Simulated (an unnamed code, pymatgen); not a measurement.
# Powder pattern of NaMg3TlFe3

Space group Amm2 (no. 38), a = 4.5361 Å, b = 7.0470 Å, c = 9.3787 Å.

| site | atom | x | y | z |
| --- | --- | --- | --- | --- |
| 2a | Tl | 0 | 1/2 | 0.3172 |
| 2b | Fe | 1/2 | 1/2 | 0.6646 |
| 4d | Fe | 0 | 0.1638 | 0.1083 |
| 4e | Mg | 1/2 | 0.2277 | 0.9042 |
| 2a | Mg | 0 | 1/2 | 0.8722 |
| 2b | Na | 1/2 | 1/2 | 0.1231 |

A made-up structure: cell and coordinates come from a PBE relaxation of a made-up starting structure.

Q: Which lines appear with neutrons of λ = 1.909 Å between 5° and 60°, and how strong are they (lines of intensity 1 or more; no thermal factor)?

| 2θ (°) | d (Å) | I | hkl |
| --- | --- | --- | --- |
| 19.508 | 5.6339 | 23.8 | 011 |
| 23.489 | 4.6893 | 4.0 | 002 |
| 24.294 | 4.5361 | 4.0 | 100 |
| 31.346 | 3.5332 | 2.7 | 111 |
| 31.435 | 3.5235 | 1.9 | 020 |
| 34.047 | 3.2603 | 1.2 | 102 |
| 39.025 | 2.8577 | 15.0 | 013 |
| 39.613 | 2.8169 | 9.8 | 022 |
| 46.503 | 2.4179 | 20.1 | 113 |
| 47.014 | 2.3930 | 100.0 | 122 |
| 48.045 | 2.3447 | 22.1 | 004 |
| 49.529 | 2.2786 | 8.4 | 031 |
| 49.776 | 2.2681 | 41.3 | 200 |
| 53.958 | 2.1040 | 7.3 | 211 |
| 54.550 | 2.0829 | 23.2 | 104 |
| 55.742 | 2.0418 | 1.7 | 202 |
| 55.909 | 2.0362 | 32.1 | 131 |

The strongest lines are 122 at 47.01°, 200 at 49.78° and 131 at 55.91°. These are simulated lines (pymatgen; kinematic powder neutron diffraction, constant wavelength, bound coherent scattering lengths of natural elements, Lorentz factor 1/(sin² θ cos θ), nuclear scattering alone).

Intensity goes as |F|² × multiplicity × Lorentz factor, with F = Σ b exp(−B s²) × Σ exp 2πi(hx + ky + lz) over the elements, s = sin θ/λ (b in fm):

| hkl | s (Å⁻¹) | Tl: b·T × phase sum | Fe: b·T × phase sum | Mg: b·T × phase sum | Na: b·T × phase sum | abs F | m | L | I |
| --- | --- | --- | --- | --- | --- | --- | --- | --- | --- |
| 122 | 0.209 | 8.78 × (-1.33-1.50i) | 9.45 × (0.56-3.59i) | 5.38 × (1.31-5.59i) | 3.63 × (-0.05-2.00i) | 84.3 | 8 | 6.9 | 100.0 |
| 011 | 0.089 | 8.78 × (0.82-1.82i) | 9.45 × (2.62+3.02i) | 5.38 × (-0.93+1.12i) | 3.63 × (-1.43-1.40i) | 25.6 | 4 | 35.4 | 23.8 |
| 100 | 0.110 | 8.78 × (2.00) | 9.45 × (2.00) | 5.38 × (-2.00) | 3.63 × (-2.00) | 18.4 | 2 | 23.1 | 4.0 |

For 122, |F| is 74 % of what all atoms in phase would give; for 100 it is 16 %.

Run times and hardware (NaMg3TlFe3), all on 4 threads of Intel Xeon Platinum 8375C at 2.90GHz (Ice Lake), shared host:

| program | run | level | atoms | k-mesh | cutoff | wall time |
| --- | --- | --- | --- | --- | --- | --- |
| pymatgen | neutron powder pattern | – | – | – | – | 2.4 s |
| unnamed code | cell relaxation | PBE, spin-polarised | 8 | 6×5×5 | 420 eV | 8.4 min |

[A formula made up here can match a known compound.]
